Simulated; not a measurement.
Some values are withheld and marked by numbers in brackets.

### Stack of W2N(OH)2 MXene under W2NO2 MXene, shifted by a third of the diagonal in a perpendicular field

The cell holds 12 atoms: 2 H, 4 O, 4 W and 2 N. Cell: a = 2.762 Å, b = 2.762 Å, c = 32.705 Å, α = 90.0°, β = 90.0°, γ = 120.0°. Regions: layer 1: W2N(OH)2 MXene, 7 atoms (2 H, 2 O, 2 W and 1 N); layer 2: W2NO2 MXene, 5 atoms (2 O, 2 W and 1 N). Vacuum lies along c.

```
method                                        : plane-wave DFT, LDA, built-in PAW (and 2 further levels or steps)
program                                       : unnamed code
settings of one run                           : cutoff 420 eV, 18×18×1 k-mesh, smearing width 0.05 eV, 2 layers, PAW set soft 2
cost                                          : 11 runs, 15 min in all on 4 threads of Arm Neoverse V2, shared host (the runs of this entry)
notes                                         : The program’s warnings: xc potential rough in thin density. There is no gap over 0.03 eV, with or without the field. The first relaxation ran with spin and lost its moment, and the later runs have none; other magnetic states were not tried. Spin-orbit coupling is left out, which matters for the bands of elements this heavy. The MXene’s terminations sit over the metal atoms of its far layer; the site over carbon or nitrogen, which some compounds prefer, was not run.
gap without field                             : none
work function, upper face                     : 7.25 eV
step between the vacuum levels                : [1]
equivalent conductor thickness, atoms held    : 17.6 Å
equivalent conductor thickness, atoms relaxed : 17.7 Å
```

Q: Give the missing entries.

[1] step between the vacuum levels (W2N(OH)2 MXene under W2NO2 MXene, AB): 4.26 eV. The two faces differ: the vacuum level above lies 4.26 eV higher than the one below.

[Logs are printed without paths, hosts, clocks, repeated set-up lines and the standing remarks that a program may print on its own settings, such as how far it seeks lower states.]

[Hosts, paths, dates, database ids (printed as entryN), source tags and the programs' standing remarks are cut or masked in the printed files.]

[Maps of the electrostatic potential energy from the program leave out the sawtooth potential of an applied field or a dipole correction, so their vacuum need not be flat; planar profiles and work functions include it.]
